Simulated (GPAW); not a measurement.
## Pb(111): dipole along the normal against field, fitted and tested on a withheld row

System: Pb(111), 7 Pb in the cell. Cell as run: a = 3.500, b = 3.500, c = 35.147 Å, angles 90.0, 90.0, 60.0°, 7 atoms. From the study “A 7-layer slab of Pb(111) in an electric field”.

Method: GPAW, PAW setups; slab in vacuum, relaxation; induced dipole against applied field (GPAW 26.7.0). Settings shared by all rows: cutoff 400 eV. The in-plane lattice was kept as typed, which isn't the functional's own and leaves some strain; spin-orbit coupling and temperature are left out.

Results; the value marked ? is withheld:

| field (V/Å) | dipole along the normal (e·Å) |
| --- | --- |
| -0.2 | -0.2462 |
| -0.1 | -0.1239 |
| -0.05 | ? |
| 0 | -0.0010 |
| 0.05 | 0.0595 |
| 0.1 | 0.1208 |
| 0.2 | 0.2429 |
| 0.3 | 0.3654 |

What dipole along the normal should the row at field = -0.05 V/Å hold? Fit a suitable law to the other rows.

**Law.** In a weak field the induced dipole is proportional to the field, so the points should lie on a straight line whose intercept is the permanent dipole. In symbols, p = c0 + c1 F, with dipole along the normal in e·Å.

**Fit.** Least squares on 7 rows: the means are 0.05 for F and 0.0596429 for the value; the sums about the means are Sxx = 0.175 and Sxy = 0.21401. So c1 = Sxy/Sxx = 1.22291 and c0 = 0.0596429 − c1 × 0.05 = -0.0015029.

| field (V/Å) | computed | fit | computed − fit |
| --- | --- | --- | --- |
| -0.2 | -0.2462 | -0.24608 | -0.00012 |
| -0.1 | -0.1239 | -0.12379 | -0.00011 |
| 0 | -0.0010 | -0.00150 | 0.00050 |
| 0.05 | 0.0595 | 0.05964 | -0.00014 |
| 0.1 | 0.1208 | 0.12079 | 0.00001 |
| 0.2 | 0.2429 | 0.24308 | -0.00018 |
| 0.3 | 0.3654 | 0.36537 | 0.00003 |

The slope, 1.22 e Å²/V, is the response of the cell; times 14.40 eV Å it is a polarisability volume α of 17.6 Å³. Over the cell's area of 10.61 Å², 4πα/A = 20.9 Å, which in a slab model is d (1 − 1/ε).

**Prediction.** At field = -0.05 V/Å the law predicts -0.06265 e·Å. The computed value is -0.0627 e·Å, within one unit of its last digit of the prediction. The row lies between fitted rows, so this is an interpolation. The miss is of the size of the rounding of the printed values.

Wall times in the study that this comes from, which may hold more runs than are used here (GPAW, whole script, PBE, Pb, 7 atoms, k-mesh 10×10, cutoff 400 eV): 8 runs, 6.3 to 26 min each, on 1 thread of Intel Xeon Platinum 8375C at 2.90GHz (Ice Lake), shared host.

[Hosts, paths, dates, database ids (printed as entryN), source tags and the programs' standing remarks are cut or masked in the printed files.]
